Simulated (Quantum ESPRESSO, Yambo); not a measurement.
# GaN (honeycomb monolayer): bands and cutoff in G0W0 with Yambo, part 2 of 2

Wanted: a converged G0W0 gap of GaN (honeycomb monolayer), or an estimate of the limit.

Quantum ESPRESSO 7.5 and Yambo 5.3.0; PBE and many-body steps on it, plane waves. Known limits of the many-body steps: not at the basis limit; exchange with frozen shells missing; no spin-orbit coupling.

So far. Step 2 (Empty states on the mesh, 9×9×1 mesh, 175 bands): On this mesh the gap is 2.174 eV. Step 4 (43 bands, 95.2 eV): The gap on the mesh goes from 2.17 eV to 3.88 eV, a correction of +1.70 eV.

## (5) 86 bands, 129.3 eV

Level of this step: G0W0 on PBE, plane waves, norm-conserving pseudopotentials (Yambo).

Input file gw2.in:

```
HF_and_locXC
gw0
dyson
ppa
em1d
rim_cut
rim_w
RandQpts= 3000000
RandGvec= 100 RL
CUTGeo= "slab z"
RandGvecW= 9 RL
EXXRLvcs= 72 Ry
VXCRLvcs= 288 Ry
Chimod= "HARTREE"
% BndsRnXp
 1 | 86 |
%
NGsBlkXp= 9.5 Ry
% LongDrXp
 1 | 1 | 0 |
%
% GbndRnge
 1 | 86 |
%
DysSolver= "n"
ExtendOut
PPAPntXp= 27.21138 eV
% QPkrange
 12 | 12 | 8 | 11 |
 1 | 1 | 8 | 11 |
%
```

Launch:

```
OMP_NUM_THREADS=1 mpirun -n 4 yambo -F gw2.in -J gw2 -C gw2 > gw2.log
```

Log:

```text
 Yambo, version 5.3.0

 [02] CORE Variables Setup
 =========================

  [... cell, symmetries and grids as in the set-up ...]

  [02.05] Energies & Occupations
  ==============================

  [X] === General ===
  [X] Electronic Temperature                        :  0.000000  0.000000 [eV K]
  [X] Bosonic    Temperature                        :  0.000000  0.000000 [eV K]
  [X] Finite Temperature mode                       : no
  [X] El. density                                   :  0.14382E+24 [cm-3]
  [X] Fermi Level                                   : -2.450356 [eV]

  [X] === Gaps and Widths ===
  [X] Conduction Band Min                           :  2.174319 [eV]
  [X] Valence Band Max                              :  0.000000 [eV]
  [X] Filled Bands                                  :   9
  [X] Empty Bands                                   :   10  175
  [X] Direct Gap                                    :  2.507052 [eV]
  [X] Direct Gap localized at k                     :  1
  [X] Indirect Gap                                  :  2.174319 [eV]
  [X] Indirect Gap between kpts                     :  12   1
  [X] Last valence band width                       :  1.345545 [eV]
  [X] 1st conduction band width                     :  3.094321 [eV]

 [03] Transferred momenta grid and indexing
 ==========================================

 IBZ Q-points                                      :  12
 BZ  Q-points                                      :   81

 K/Q-points units:
 rlu = crystal or reduced units; cc = cartesian coordinates; iku = interal k-units

 Q [ 1]         [rlu]:  0.000000  0.000000  0.000000
 Q [ 2]         [rlu]:  0.59999E-17  0.11111       0.0000
 Q [ 3]         [rlu]:  0.12000E-16  0.22222       0.0000
[...]
< -Wc [Q = 1] > 0.128252E-1 0.880795E-5 * < -Wc [Q = 2] > 0.003428 0.003323
   < -Wc [Q = 3] > 0.734549E-3 0.722877E-3 * < -Wc [Q = 4] > 0.257520E-3 0.254621E-3
   < -Wc [Q = 5] > 0.116595E-3 0.115688E-3 * < -Wc [Q = 6] > 0.001044 0.001025
   < -Wc [Q = 7] > 0.361567E-3 0.357344E-3 * < -Wc [Q = 8] > 0.157049E-3 0.155824E-3
   < -Wc [Q = 9] > 0.798606E-4 0.794181E-4 * < -Wc [Q = 10] > 0.176677E-3 0.175383E-3
   < -Wc [Q = 11] > 0.934946E-4 0.930416E-4 * < -Wc [Q = 12] > 0.568096E-4 0.566321E-4

  Comparison between head Wc = W - v averages: < Wc > [au] RIM-W/RIM

   < -Wc [G = 1,G`=0] > 0.128252E-1 0.880795E-5 * < -Wc [G = 2,G`=0] >-0.964105E-3  0.00000
   < -Wc [G = 3,G`=0] >-0.964105E-3  0.00000 * < -Wc [G = 4,G`=0] > 0.563032E-4  0.00000
   < -Wc [G = 5,G`=0] > 0.563032E-4  0.00000 * < -Wc [G = 6,G`=0] >-0.328877E-4  0.00000
   < -Wc [G = 7,G`=0] >-0.328877E-4  0.00000 * < -Wc [G = 8,G`=0] > 0.946304E-6  0.00000
   < -Wc [G = 9,G`=0] > 0.946304E-6  0.00000

 [10] G0W0 (W PPA)
 =================

 [  GW  ] Bands range     :    1   86
 [GW/PPA] G damping       :  0.100000 [eV]

 QP @ state[ 1 ] K range:  1  1
 QP @ state[ 1 ] b range:   8  11
 QP @ state[ 2 ] K range:  12  12
 QP @ state[ 2 ] b range:   8  11

  Sc/G bands                                       :    1   86
  Sc/G damping                                     :  0.100000 ev
  Sc bands terminator                              : no
  Sx RL components                                 :   8789

  QP @ state[ 1 ] K range                          :  1  1
  QP @ state[ 1 ] b range                          :   8  11
  QP @ state[ 2 ] K range                          :  12  12
  QP @ state[ 2 ] b range                          :   8  11
  GF energies kind                                 : Perdew, Burke & Ernzerhof(X)+Perdew, Burke & Ernzerhof(C)
  GF WF`s kind                                     : Perdew, Burke & Ernzerhof(X)+Perdew, Burke & Ernzerhof(C)
  Xs energies kind                                 : Perdew, Burke & Ernzerhof(X)+Perdew, Burke & Ernzerhof(C)
  Xs WF`s kind                                     : Perdew, Burke & Ernzerhof(X)+Perdew, Burke & Ernzerhof(C)

 [14] Game Over & Game summary
```

Hardware: 4 MPI ranks of Arm Neoverse V1, shared host.

Numbers from this step:

- G0W0 gap on the points computed: 3.903 eV
- starting gap on the mesh: 2.174 eV
- k of the valence top: 0.3333, 0.3333, 0
- k of the conduction bottom: 0, 0, 0
- least direct G0W0 gap on the computed points: 3.920 eV
- Z at the valence top: 0.7742
- Z at the conduction bottom: 0.8316

Against G0W0 in Yambo (9×9×1 mesh, 43 bands, screening to 95.2 eV, Godby-Needs plasmon pole), the gap moves by +0.027 eV.

## (6) 175 bands, 163.3 eV

gw3.in, as its differences from gw2.in of step 5:

```diff
@@ -15,5 +15,5 @@
 % BndsRnXp
- 1 | 86 |
+ 1 | 175 |
 %
-NGsBlkXp= 9.5 Ry
+NGsBlkXp= 12 Ry
 % LongDrXp
@@ -22,3 +22,3 @@
 % GbndRnge
- 1 | 86 |
+ 1 | 175 |
 %
```

Launch:

```
OMP_NUM_THREADS=1 mpirun -n 4 yambo -F gw3.in -J gw3 -C gw3 > gw3.log
```

Log:

```text
 Yambo, version 5.3.0

 [02] CORE Variables Setup
 =========================

  [... cell, symmetries and grids as in the set-up ...]

  [02.05] Energies & Occupations
  ==============================

  [X] === General ===
  [X] Electronic Temperature                        :  0.000000  0.000000 [eV K]
  [X] Bosonic    Temperature                        :  0.000000  0.000000 [eV K]
  [X] Finite Temperature mode                       : no
  [X] El. density                                   :  0.14382E+24 [cm-3]
[...]
QP @ state[ 1 ] b range                          :   8  11
  QP @ state[ 2 ] K range                          :  12  12
  QP @ state[ 2 ] b range                          :   8  11
  GF energies kind                                 : Perdew, Burke & Ernzerhof(X)+Perdew, Burke & Ernzerhof(C)
  GF WF`s kind                                     : Perdew, Burke & Ernzerhof(X)+Perdew, Burke & Ernzerhof(C)
  Xs energies kind                                 : Perdew, Burke & Ernzerhof(X)+Perdew, Burke & Ernzerhof(C)
  Xs WF`s kind                                     : Perdew, Burke & Ernzerhof(X)+Perdew, Burke & Ernzerhof(C)

 [14] Game Over & Game summary
```

Numbers from this step:

* G0W0 gap on the points computed: 3.968 eV
* starting gap on the mesh: 2.174 eV
* k of the valence top: 0.3333, 0.3333, 0
* k of the conduction bottom: 0, 0, 0
* least direct G0W0 gap on the computed points: 3.986 eV

Against G0W0 in Yambo (9×9×1 mesh, 86 bands, screening to 129.3 eV, Godby-Needs plasmon pole), the gap moves by +0.065 eV.

## (7) The runs together

```csv
run,mesh,bands,screening cutoff (eV),DFT gap (eV),gap on the mesh (eV),direct (eV)
"43 bands, 95.2 eV",9×9×1,43,95.2,2.174,3.877,3.896
"86 bands, 129.3 eV",9×9×1,86,129.3,2.174,3.903,3.920
"175 bands, 163.3 eV",9×9×1,175,163.3,2.174,3.968,3.986
```

## (8) Outcome

```json
{
 "43 bands, 95.2 eV": "3.877 eV",
 "86 bands, 129.3 eV": "3.903 eV",
 "175 bands, 163.3 eV": "3.968 eV",
 "known limits": "not at the basis limit; exchange with frozen shells missing; no spin-orbit coupling"
}
```

From the first rung to the last the gap moves by +0.09 eV. The steps are not yet shrinking, so no limit is drawn. In the G0W0 runs levels were corrected at 2 k points alone, so a gap called «on the mesh» is the least over those, and an edge elsewhere would be missed. The norm-conserving file of at least one element keeps a d shell over frozen s and p shells of the same row. Exchange with those shells is missing from the self-energy, an error of 0.3 to 0.9 eV in cases checked, whose sign depends on which edge lies on those atoms. The many-body steps are scalar-relativistic: spin-orbit coupling is not in them.

[Paths, hosts, dates, memory and timing lines, banners, echoed tables and standing remarks are left out of the program output.]

[Logs are printed without paths, hosts, clocks, repeated set-up lines and the standing remarks that a program may print on its own settings, such as how far it seeks lower states.]

[Runs of the session that timed out or met a known fault of the program may be left out.]

[Hosts, paths, dates, database ids (printed as entryN), source tags and the programs' standing remarks are cut or masked in the printed files.]
